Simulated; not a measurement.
# Br on Cr(110): change of the work function

How does Br on the longbridge site change the work function of Cr(110) as the layer fills?

Program: an electronic-structure code. Level of theory: plane-wave DFT, PBE, built-in PAW, in the first sound run; inputs show where later runs differ. Results are calculated unless marked as measured.

## (1) Starting point

The cell holds 4 atoms: 4 Cr. Cell: a = 2.494 Å, b = 2.494 Å, c = 24.109 Å, α = 90.0°, β = 90.0°, γ = 70.5°. Vacuum lies along c.

## (2) The clean slab

The bare slab comes first, as the zero from which every change is counted. The two lowest layers are held at bulk places and the upper ones relax. The dipole correction removes the false field that a one-sided slab makes across the periodic vacuum, so each face gets a flat vacuum level of its own.

input.yaml

```yaml
crystal:
  lattice:
    - [2.0364675298, -1.44, 0.0]
    - [2.0364675298, 1.44, 0.0]
    - [0.0, 0.0, 24.1094025895]
  atoms:
    - { symbol: Cr, position: [0.0, 0.0, 0.3732983415] }
    - { symbol: Cr, position: [0.5, 0.5, 0.4577661138] }
    - { symbol: Cr, position: [0.0, 0.0, 0.5422338862] }
    - { symbol: Cr, position: [0.5, 0.5, 0.6267016585] }
kpoints:
  mp_grid: { grid: [13, 13, 1] }
hamiltonian:
  xc: pbe
scf:
  occupations: { method: fermi_dirac, width: 0.1 }
  convergence: { dr2_threshold: 1.0e-08 }
efield:
  axis: 3
  dipole_correction: true
  ramp_position: 0.97
  ramp_width: 0.06
relax:
  f_tol: 0.02
  max_steps: 60
  constraints: [{ sites: [0, 1] }]
output:
  write_potential: true
  write_density: true
  volumetric_format: npy
```

Started as:

```
$ dft run input.yaml --threads 4 --pin off --max-ram 12288MiB --backend cpu --events-out ev --progress --plain --runs-dir out
```

Numbers of over 12 decimals in the logs are rounded to 6 here.

Output:

```text
Engine: dft, aarch64-unknown-linux-gnu
Pseudopotentials: kind: paw
Pseudopotential: Cr, paw, valence charge 14, recommended cutoff 420 eV (normal), Cr.paw
Functional definition: PBE
  parameter kappa = 0.804
  parameter beta = 0.066725
  exchange = pbe_x(kappa = kappa, mu = beta*pi^2/3)
  correlation = pbe_c(beta = beta)
Crystal: 4 atoms, lattice volume = 141.402 Å³
Basis set: ecut = 420 eV, 2751 PW (Γ), exchange–correlation on 36×36×324 points (8 copies of the dense FFT grid, shifted against one another)
Bands: 34, of which v1, the nominal top of the filled ones, is band 28 counted from 1 (27 counted from 0)
Symmetry: 4 space group operations
k-points: 49 of 169
Non-local potential: Cr, projectors of the file, l = 0: 3, l = 1: 2, l = 2: 3, l = 3: 1
PAW form: soft (Blöchl's): semilocal exchange-correlation on the pseudo side does not see the compensation charge
PAW one-centre angular grid: Cr, 590 points (default); XC on 64 Gauss nodes
Initial density: superposition of atomic densities (neutral atoms: chi_scale 0, normalization atom), corrected by the library's trained network
Initial wavefunctions: pseudopotential atomic-orbital guess
Functional: x = pbe(κ = 0.804, μ = 0.219515), c = pbe(β = 0.066725)
SCF iter   1: F=—  HF=-13508.516824 eV  |F-HF|=—  |Δ(HF+E_count)|=         —  Δρ=2.68e-3  dr2=6.33e-2  ethr=1.77e-3  p=0.000 e·Å  D=3.33e-13 V/Å  ΔV_dip=-0.00 eV  dr2_dipole=5.96e-9  V_vac-E_F(+/−)=4.45/4.45 eV  ⟨swp⟩=7.8  Hψ=16659  notcnv=0
efield: sawtooth ramp at fractional position 0.9700 (set: `efield.ramp_position`, or a place that a band, a saddle search or an elastic batch's reference lends), width 0.0600; the density the first Hamiltonian is built on has a dipole p = 0.000 e·Å; the dipole correction subtracts the counter field D = 3.33e-13 V/Å, which shifts the + side's vacuum level by -0.00 eV against the − side's; the planar-averaged density in the ramp window peaks in size at 2.1e-5 e/Å³
automatic band count: the SCF goes on with 40 bands, as 34 were too few: the levels above may hold too much charge
preconditioner: auto → LDOS  [metal: Δε(μ)=0.010 eV  Ē_g=4.004 eV  σ=0.100 eV  W_gap=0.03  n_scr=16 (ndim 8)  ℏωp=15.3 eV  f_vac=0.593  D(μ)=4.70/eV (n_scr^D=18)  β→1.0]
SCF iter   2: F=—  HF=-13508.521061 eV  |F-HF|=—  |Δ(HF+E_count)|=   4.24e-3  Δρ=3.70e-3  dr2=1.79e-2  ethr=1.13e-4  p=-0.000 e·Å  D=-2.60e-5 V/Å  ΔV_dip=0.00 eV  dr2_dipole=1.58e-7  V_vac-E_F(+/−)=4.82/4.82 eV  ⟨swp⟩=2.3  Hψ=3973  notcnv=0
SCF iter   3: F=—  HF=-13508.517203 eV  |F-HF|=—  |Δ(HF+E_count)|=   3.86e-3  Δρ=1.58e-3  dr2=4.54e-3  ethr=3.19e-5  p=0.000 e·Å  D=7.11e-7 V/Å  ΔV_dip=-0.00 eV  dr2_dipole=3.47e-9  V_vac-E_F(+/−)=4.80/4.80 eV  ⟨swp⟩=3.1  Hψ=4195  notcnv=0
SCF iter   4: F=—  HF=-13508.516853 eV  |F-HF|=—  |Δ(HF+E_count)|=   3.50e-4  Δρ=3.38e-4  dr2=4.56e-4  ethr=8.10e-6  p=0.000 e·Å  D=4.75e-6 V/Å  ΔV_dip=-0.00 eV  dr2_dipole=1.50e-8  V_vac-E_F(+/−)=4.84/4.84 eV  ⟨swp⟩=1.7  Hψ=2113  notcnv=0
SCF iter   5: F=—  HF=-13508.516866 eV  |F-HF|=—  |Δ(HF+E_count)|=   1.23e-5  Δρ=8.97e-5  dr2=3.52e-5  ethr=8.15e-7  p=0.000 e·Å  D=2.85e-6 V/Å  ΔV_dip=-0.00 eV  dr2_dipole=7.07e-8  V_vac-E_F(+/−)=4.89/4.89 eV  ⟨swp⟩=2.1  Hψ=2730  notcnv=0
SCF iter   6: F=—  HF=-13508.516806 eV  |F-HF|=—  |Δ(HF+E_count)|=   6.00e-5  Δρ=8.55e-5  dr2=2.34e-5  ethr=6.29e-8  p=0.000 e·Å  D=3.48e-6 V/Å  ΔV_dip=-0.00 eV  dr2_dipole=2.35e-8  V_vac-E_F(+/−)=4.90/4.90 eV  ⟨swp⟩=3.2  Hψ=3222  notcnv=0
SCF iter   7: F=—  HF=-13508.516806 eV  |F-HF|=—  |Δ(HF+E_count)|=   1.92e-7  Δρ=2.01e-5  dr2=9.11e-7  ethr=4.18e-8  p=0.000 e·Å  D=7.18e-7 V/Å  ΔV_dip=-0.00 eV  dr2_dipole=2.06e-9  V_vac-E_F(+/−)=4.90/4.90 eV  ⟨swp⟩=2.0  Hψ=2579  notcnv=0
SCF iter   8: F=—  HF=-13508.516794 eV  |F-HF|=—  |Δ(HF+E_count)|=   1.20e-5  Δρ=1.43e-5  dr2=4.53e-7  ethr=1.63e-9  p=0.000 e·Å  D=8.80e-7 V/Å  ΔV_dip=-0.00 eV  dr2_dipole=3.27e-9  V_vac-E_F(+/−)=4.90/4.90 eV  ⟨swp⟩=3.2  Hψ=3499  notcnv=0
SCF iter   9: F=—  HF=-13508.516794 eV  |F-HF|=—  |Δ(HF+E_count)|=   9.91e-8  Δρ=5.40e-6  dr2=9.90e-8  ethr=8.09e-10  p=0.000 e·Å  D=3.07e-7 V/Å  ΔV_dip=-0.00 eV  dr2_dipole=9.63e-11  V_vac-E_F(+/−)=4.90/4.90 eV  ⟨swp⟩=2.3  Hψ=2534  notcnv=0
SCF iter  10: F=-13508.516794 eV  HF=-13508.516794 eV  |F-HF|=2.22e-9  |Δ(HF+E_count)|=   4.25e-8  Δρ=1.42e-6  dr2=5.28e-9  ethr=1.79e-11  p=0.000 e·Å  D=1.45e-7 V/Å  ΔV_dip=-0.00 eV  dr2_dipole=1.82e-12  V_vac-E_F(+/−)=4.90/4.90 eV  ⟨swp⟩=8.4  Hψ=12603  notcnv=0
SCF 1 converged in 10 iterations: F = -13508.516794 eV  dr2 = 5.28e-9
  greatest PAW one-centre occupation: 1.000 electrons in one spin orbital (limit 2), on the Cr atom at site 2 (counted from 0), in its partial waves of l = 0
relax step   1: F+E_penalty+E_count = -13508.51679399 eV  Δ(F+E_penalty+E_count) = +0.000e0 eV  max|allowed force component| = 7.151e-1 eV/Å  Δτ_max = 0.0000 Å  (10 SCF iters, accepted)
Bands: 40, of which v1, the nominal top of the filled ones, is band 28 counted from 1 (27 counted from 0)
Initial density: handed on by an earlier stage of this run
Initial wavefunctions: those handed on with the density
iter 1 solved again at ethr=1.77e-3 eV; its pass at ethr=3.10e-3 eV (dr2=9.91e-1 eV) is discarded
SCF iter   1: F=—  HF=-13508.594516 eV  |F-HF|=—  |Δ(HF+E_count)|=         —  Δρ=1.47e-2  dr2=9.34e-1  ethr=1.77e-3  p=-0.000 e·Å  D=-5.49e-7 V/Å  ΔV_dip=0.00 eV  dr2_dipole=8.57e-2  V_vac-E_F(+/−)=4.91/4.91 eV  ⟨swp⟩=1.0  Hψ=7306  notcnv=0
efield: sawtooth ramp at fractional position 0.9700 (set: `efield.ramp_position`, or a place that a band, a saddle search or an elastic batch's reference lends), width 0.0600; the density the first Hamiltonian is built on has a dipole p = -0.000 e·Å; the dipole correction subtracts the counter field D = -5.49e-7 V/Å, which shifts the + side's vacuum level by +0.00 eV against the − side's; the planar-averaged density in the ramp window peaks in size at 3.7e-6 e/Å³
preconditioner: auto → LDOS  [metal: Δε(μ)=0.030 eV  Ē_g=4.082 eV  σ=0.100 eV  W_gap=0.07  n_scr=16 (ndim 8)  ℏωp=15.3 eV  f_vac=0.595  D(μ)=4.94/eV (n_scr^D=18)  β→1.0]
SCF iter   2: F=—  HF=-13508.575726 eV  |F-HF|=—  |Δ(HF+E_count)|=   1.88e-2  Δρ=8.58e-3  dr2=1.33e-1  ethr=1.67e-3  p=0.001 e·Å  D=1.35e-3 V/Å  ΔV_dip=-0.03 eV  dr2_dipole=1.03e-3  V_vac-E_F(+/−)=4.90/4.93 eV  ⟨swp⟩=2.0  Hψ=2406  notcnv=0
SCF iter   3: F=—  HF=-13508.564883 eV  |F-HF|=—  |Δ(HF+E_count)|=   1.08e-2  Δρ=5.37e-3  dr2=4.19e-2  ethr=2.37e-4  p=0.003 e·Å  D=4.40e-3 V/Å  ΔV_dip=-0.11 eV  dr2_dipole=9.32e-4  V_vac-E_F(+/−)=4.81/4.91 eV  ⟨swp⟩=2.1  Hψ=3209  notcnv=0
[...]
SCF iter   7: F=—  HF=-13508.560592 eV  |F-HF|=—  |Δ(HF+E_count)|=   1.21e-5  Δρ=1.22e-4  dr2=2.50e-5  ethr=2.96e-7  p=0.003 e·Å  D=3.34e-3 V/Å  ΔV_dip=-0.08 eV  dr2_dipole=1.44e-6  V_vac-E_F(+/−)=4.83/4.92 eV  ⟨swp⟩=2.1  Hψ=2436  notcnv=0
SCF iter   8: F=—  HF=-13508.560547 eV  |F-HF|=—  |Δ(HF+E_count)|=   4.57e-5  Δρ=1.62e-5  dr2=1.13e-6  ethr=4.47e-8  p=0.003 e·Å  D=3.38e-3 V/Å  ΔV_dip=-0.08 eV  dr2_dipole=1.36e-7  V_vac-E_F(+/−)=4.83/4.92 eV  ⟨swp⟩=2.1  Hψ=2677  notcnv=0
SCF iter   9: F=—  HF=-13508.560547 eV  |F-HF|=—  |Δ(HF+E_count)|=   3.89e-7  Δρ=1.17e-5  dr2=6.14e-7  ethr=2.02e-9  p=0.003 e·Å  D=3.38e-3 V/Å  ΔV_dip=-0.08 eV  dr2_dipole=1.44e-7  V_vac-E_F(+/−)=4.83/4.92 eV  ⟨swp⟩=2.8  Hψ=3537  notcnv=0
SCF iter  10: F=—  HF=-13508.560547 eV  |F-HF|=—  |Δ(HF+E_count)|=   1.26e-7  Δρ=2.81e-6  dr2=1.79e-8  ethr=1.10e-9  p=0.003 e·Å  D=3.37e-3 V/Å  ΔV_dip=-0.08 eV  dr2_dipole=3.28e-9  V_vac-E_F(+/−)=4.83/4.92 eV  ⟨swp⟩=1.3  Hψ=2014  notcnv=0
SCF iter  11: F=-13508.560547 eV  HF=-13508.560547 eV  |F-HF|=6.37e-11  |Δ(HF+E_count)|=   3.82e-8  Δρ=9.69e-7  dr2=3.52e-9  ethr=1.79e-11  p=0.003 e·Å  D=3.37e-3 V/Å  ΔV_dip=-0.08 eV  dr2_dipole=2.25e-11  V_vac-E_F(+/−)=4.83/4.92 eV  ⟨swp⟩=9.7  Hψ=11735  notcnv=0
SCF 2 converged in 11 iterations: F = -13508.560547 eV  dr2 = 3.52e-9
relax step   2: F+E_penalty+E_count = -13508.56054730 eV  Δ(F+E_penalty+E_count) = -4.375e-2 eV  max|allowed force component| = 3.257e-1 eV/Å  Δτ_max = 0.1016 Å  (11 SCF iters, accepted)
iter 1 solved again at ethr=3.70e-4 eV; its pass at ethr=3.10e-3 eV (dr2=2.07e-1 eV) is discarded
SCF iter   1: F=—  HF=-13508.579677 eV  |F-HF|=—  |Δ(HF+E_count)|=         —  Δρ=7.65e-3  dr2=2.02e-1  ethr=3.70e-4  p=0.003 e·Å  D=3.37e-3 V/Å  ΔV_dip=-0.08 eV  dr2_dipole=1.86e-3  V_vac-E_F(+/−)=4.84/4.92 eV  ⟨swp⟩=1.4  Hψ=6567  notcnv=0
efield: sawtooth ramp at fractional position 0.9700 (set: `efield.ramp_position`, or a place that a band, a saddle search or an elastic batch's reference lends), width 0.0600; the density the first Hamiltonian is built on has a dipole p = 0.003 e·Å; the dipole correction subtracts the counter field D = 3.37e-3 V/Å, which shifts the + side's vacuum level by -0.08 eV against the − side's; the planar-averaged density in the ramp window peaks in size at 1.0e-5 e/Å³
preconditioner: auto → LDOS  [metal: Δε(μ)=0.035 eV  Ē_g=4.117 eV  σ=0.100 eV  W_gap=0.09  n_scr=16 (ndim 8)  ℏωp=15.3 eV  f_vac=0.597  D(μ)=4.76/eV (n_scr^D=18)  β→1.0]
SCF iter   2: F=—  HF=-13508.573890 eV  |F-HF|=—  |Δ(HF+E_count)|=   5.79e-3  Δρ=4.97e-3  dr2=5.15e-2  ethr=3.60e-4  p=0.004 e·Å  D=5.07e-3 V/Å  ΔV_dip=-0.12 eV  dr2_dipole=2.18e-4  V_vac-E_F(+/−)=4.80/4.92 eV  ⟨swp⟩=2.0  Hψ=2591  notcnv=0
SCF iter   3: F=—  HF=-13508.570807 eV  |F-HF|=—  |Δ(HF+E_count)|=   3.08e-3  Δρ=2.35e-3  dr2=8.10e-3  ethr=9.20e-5  p=0.005 e·Å  D=6.14e-3 V/Å  ΔV_dip=-0.15 eV  dr2_dipole=3.06e-5  V_vac-E_F(+/−)=4.77/4.92 eV  ⟨swp⟩=2.0  Hψ=2929  notcnv=0
SCF iter   4: F=—  HF=-13508.570057 eV  |F-HF|=—  |Δ(HF+E_count)|=   7.49e-4  Δρ=4.11e-4  dr2=5.18e-4  ethr=1.45e-5  p=0.004 e·Å  D=5.72e-3 V/Å  ΔV_dip=-0.14 eV  dr2_dipole=6.11e-5  V_vac-E_F(+/−)=4.78/4.92 eV  ⟨swp⟩=2.1  Hψ=2576  notcnv=0
SCF iter   5: F=—  HF=-13508.570017 eV  |F-HF|=—  |Δ(HF+E_count)|=   4.10e-5  Δρ=1.48e-4  dr2=1.09e-4  ethr=9.25e-7  p=0.005 e·Å  D=5.78e-3 V/Å  ΔV_dip=-0.14 eV  dr2_dipole=2.23e-5  V_vac-E_F(+/−)=4.78/4.92 eV  ⟨swp⟩=2.4  Hψ=2754  notcnv=0
SCF iter   6: F=—  HF=-13508.570029 eV  |F-HF|=—  |Δ(HF+E_count)|=   1.23e-5  Δρ=1.75e-4  dr2=4.43e-5  ethr=1.94e-7  p=0.005 e·Å  D=5.87e-3 V/Å  ΔV_dip=-0.14 eV  dr2_dipole=9.81e-7  V_vac-E_F(+/−)=4.78/4.92 eV  ⟨swp⟩=2.1  Hψ=2743  notcnv=0
SCF iter   7: F=—  HF=-13508.569960 eV  |F-HF|=—  |Δ(HF+E_count)|=   6.85e-5  Δρ=5.94e-5  dr2=5.95e-6  ethr=7.90e-8  p=0.005 e·Å  D=5.90e-3 V/Å  ΔV_dip=-0.14 eV  dr2_dipole=1.61e-7  V_vac-E_F(+/−)=4.78/4.92 eV  ⟨swp⟩=2.6  Hψ=2871  notcnv=0
SCF iter   8: F=—  HF=-13508.569946 eV  |F-HF|=—  |Δ(HF+E_count)|=   1.40e-5  Δρ=1.16e-5  dr2=4.05e-7  ethr=1.06e-8  p=0.005 e·Å  D=5.93e-3 V/Å  ΔV_dip=-0.14 eV  dr2_dipole=6.26e-8  V_vac-E_F(+/−)=4.78/4.92 eV  ⟨swp⟩=2.1  Hψ=2827  notcnv=0
SCF iter   9: F=—  HF=-13508.569947 eV  |F-HF|=—  |Δ(HF+E_count)|=   2.45e-7  Δρ=1.12e-5  dr2=2.27e-7  ethr=7.24e-10  p=0.005 e·Å  D=5.94e-3 V/Å  ΔV_dip=-0.14 eV  dr2_dipole=2.05e-8  V_vac-E_F(+/−)=4.78/4.92 eV  ⟨swp⟩=3.1  Hψ=4035  notcnv=0
SCF iter  10: F=—  HF=-13508.569947 eV  |F-HF|=—  |Δ(HF+E_count)|=   1.97e-8  Δρ=3.17e-6  dr2=1.19e-8  ethr=4.06e-10  p=0.005 e·Å  D=5.95e-3 V/Å  ΔV_dip=-0.14 eV  dr2_dipole=3.29e-10  V_vac-E_F(+/−)=4.78/4.92 eV  ⟨swp⟩=1.7  Hψ=2227  notcnv=0
SCF iter  11: F=-13508.569947 eV  HF=-13508.569947 eV  |F-HF|=5.13e-10  |Δ(HF+E_count)|=   4.55e-9  Δρ=1.17e-6  dr2=2.73e-9  ethr=1.79e-11  p=0.005 e·Å  D=5.95e-3 V/Å  ΔV_dip=-0.14 eV  dr2_dipole=8.73e-11  V_vac-E_F(+/−)=4.78/4.92 eV  ⟨swp⟩=9.8  Hψ=11745  notcnv=0
SCF 3 converged in 11 iterations: F = -13508.569947 eV  dr2 = 2.73e-9
relax step   3: F+E_penalty+E_count = -13508.56994659 eV  Δ(F+E_penalty+E_count) = -9.399e-3 eV  max|allowed force component| = 8.823e-3 eV/Å  Δτ_max = 0.0583 Å  (11 SCF iters, accepted)
NSCF: frozen V_eff on 49 k-points
the search or the solves at the SCF's close seem to have found levels that the self-consistency loop had missed (the run counts 1). By its estimate they hold under 1e-12 electrons; where the run keeps them, the occupations were computed again with them
SCF converged after 11 iterations
Free energy (F): -13508.569947 eV
Harris-Foulkes:  -13508.569947 eV  (|F-HF|=5.13e-10)
Internal energy: -13508.414511 eV  (E = F + TS)
E sigma→0 (E₀):  -13508.492229 eV
Entropy (-TS):   -0.155436 eV (-38.859 meV/atom)
Fermi energy:    3.227276 eV
Dipole field:    D = 0.005965 V/Å  (p = 0.004661 e·Å, saw-weighted, corrected)
Work function:   Φ+ = 4.7768 eV   Φ− = 4.9207 eV
Levels:          The Fermi level and band energies are counted from a zero that moves with the ramp; work functions are not
--- Per-component energies (eV) ---
  E_band       = -1477.804186
  E_kinetic    = 1368.867651
  E_local      = -93956.198796  (includes V_loc(G=0)·N_el)
  E_nonlocal   = 316.433781
  E_hartree    = 46231.265078
  E_xc         = -556.814890
  E_vxc        = -710.091734  (∫ρ·V_xc dr)
  E_paw        = -4780.616564  (= ΣΔE_a)
  E_vpaw       = -959.365635  (= ΣTr[D̂ρ^β])
  E_aug_tail   = 0.001475  (compensation charges beyond the density's cutoff)
  E_efield     = 0.000014  (sawtooth field / dipole correction)
  E_vefield    = 0.015604  (∫n·V_field dr)
  E_ewald      = 37868.647742
  E_smearing   = -0.155436  (= −TS)
  E_closure    = -0.000000  (closes the sum)
  Σ components = -13508.569947   (vs F -13508.569947, Δ=0.00e0)
--- Forces (eV/Å), atoms counted from 1 ---
  atom   1  Cr     0.00000000     0.00000000     0.65880288
  atom   2  Cr    -0.00000000     0.00000000    -0.66608410
  atom   3  Cr    -0.00000000     0.00000000    -0.00154369
  atom   4  Cr     0.00000000     0.00000000     0.00882267
  max |Σ_I F_I| component: 2.23e-6 eV/Å
--- Band table (eV; the first three rows and the last of 49) ---
  k-point 0: bands = [... 24 lower, 2.2490, 2.3211, 2.3956, 2.4677, 3.1352, 3.4749, 4.0359, 4.0533, ... 8 higher]
  k-point 1: bands = [... 24 lower, 2.1096, 2.2894, 2.4584, 2.6592, 2.9276, 3.5174, 3.6970, 3.9791, ... 8 higher]
  k-point 2: bands = [... 24 lower, 2.0139, 2.1469, 2.4196, 2.7084, 2.9658, 3.1035, 3.8839, 3.9304, ... 8 higher]
  k-point 48: bands = [... 24 lower, 2.0891, 3.4118, 3.5656, 4.0576, 4.1540, 4.2936, 4.7310, 5.1561, ... 8 higher]
--- Relaxed structure (3 steps of the walk, 3 accepted, 0 SCFs on fresh bases) ---
  F+E_penalty+E_count = -13508.56994659 eV   max|allowed force component| = 8.823e-3 eV/Å
  atoms:
    - { symbol: Cr, position: [0.0, 0.0, 0.3732983415] }
    - { symbol: Cr, position: [0.500000, 0.500000, 0.4577661138] }
    - { symbol: Cr, position: [-1.087563517112449e-18, -1.087563517112449e-18, 0.541131] }
    - { symbol: Cr, position: [0.500000, 0.500000, 0.620068] }
```

Wall time 28 s (4 threads of Arm Neoverse V1, shared host); peak memory 0.55 GiB; 1.8 min of CPU time.

This run has no spin polarisation, although Cr can carry a moment.

The steps of the relaxation:

```
step  energy less that of the first step (eV)  largest force component (eV/Å)
   1                                   0.0000                          0.7151
   2                                  -0.0438                          0.3257
   3                                  -0.0532                          0.0088
```

The run keeps the 4 symmetry operations that it works with, so distortions that break them were not tested.

The atoms that moved most (Å):

```
atom     dx     dy      dz  length
 Cr4  0.000  0.000  -0.160   0.160
 Cr3  0.000  0.000  -0.027   0.027
```

Final coordinates:

```xyz
4
Lattice="2.0365 -1.4400 0.0000 2.0365 1.4400 0.0000 0.0000 0.0000 24.1094" Properties=species:S:1:pos:R:3
Cr    0.0000    0.0000    9.0000
Cr    2.0365    0.0000   11.0365
Cr    0.0000    0.0000   13.0463
Cr    2.0365    0.0000   14.9495
```

Numbers from this step:

| Quantity | Value |
| --- | --- |
| energy at zero smearing | -13508.4922 eV |
| work function, upper face | 4.777 eV |
| work function, lower face | 4.921 eV |
| dipole along the normal | 0.004661 e·Å |
| step between the vacuum levels | -0.1438 eV |

Running mean over 2.036 Å of the planar mean; the ramp of the sawtooth is left out. Electron's electrostatic potential energy less the Fermi level against z:

```
z (Å)  electron's electrostatic potential energy less the Fermi level (eV)
  3.0                                                                 4.92
  3.5                                                                 4.92
  4.0                                                                 4.92
  4.5                                                                 4.92
  5.0                                                                 4.91
  5.5                                                                 4.89
  6.0                                                                 4.82
  6.5                                                                 4.59
  7.0                                                                 3.86
  7.5                                                                 1.36
  8.0                                                                -3.33
  8.5                                                                -7.78
  9.0                                                                -9.55
  9.5                                                                -9.75
 10.0                                                                -9.81
 10.5                                                                -9.89
 11.0                                                                -9.96
 11.5                                                                -10.1
 12.0                                                                -10.2
 12.5                                                                -10.2
 13.0                                                                -10.2
 13.5                                                                -10.8
 14.0                                                                -11.1
 14.5                                                                -10.6
 15.0                                                                -9.68
 15.5                                                                -7.47
 16.0                                                                -2.88
 16.5                                                                 1.65
 17.0                                                                 3.84
 17.5                                                                 4.49
 18.0                                                                 4.69
 18.5                                                                 4.75
 19.0                                                                 4.77
 19.5                                                                 4.77
 20.0                                                                 4.78
 20.5                                                                 4.78
 21.0                                                                 4.78
```

The relaxation took 3 steps and lowered the energy by 0.053 eV; the largest force on the free atoms ends at 0.0088 eV/Å.

The work function of the upper face is 4.78 eV.

[end of part 1 of 5]

[Logs are printed without paths, hosts, clocks, repeated set-up lines and the standing remarks that a program may print on its own settings, such as how far it seeks lower states.]

[Hosts, paths, dates, database ids (printed as entryN), source tags and the programs' standing remarks are cut or masked in the printed files.]

[Maps of the electrostatic potential energy from the program leave out the sawtooth potential of an applied field or a dipole correction, so their vacuum need not be flat; planar profiles and work functions include it.]
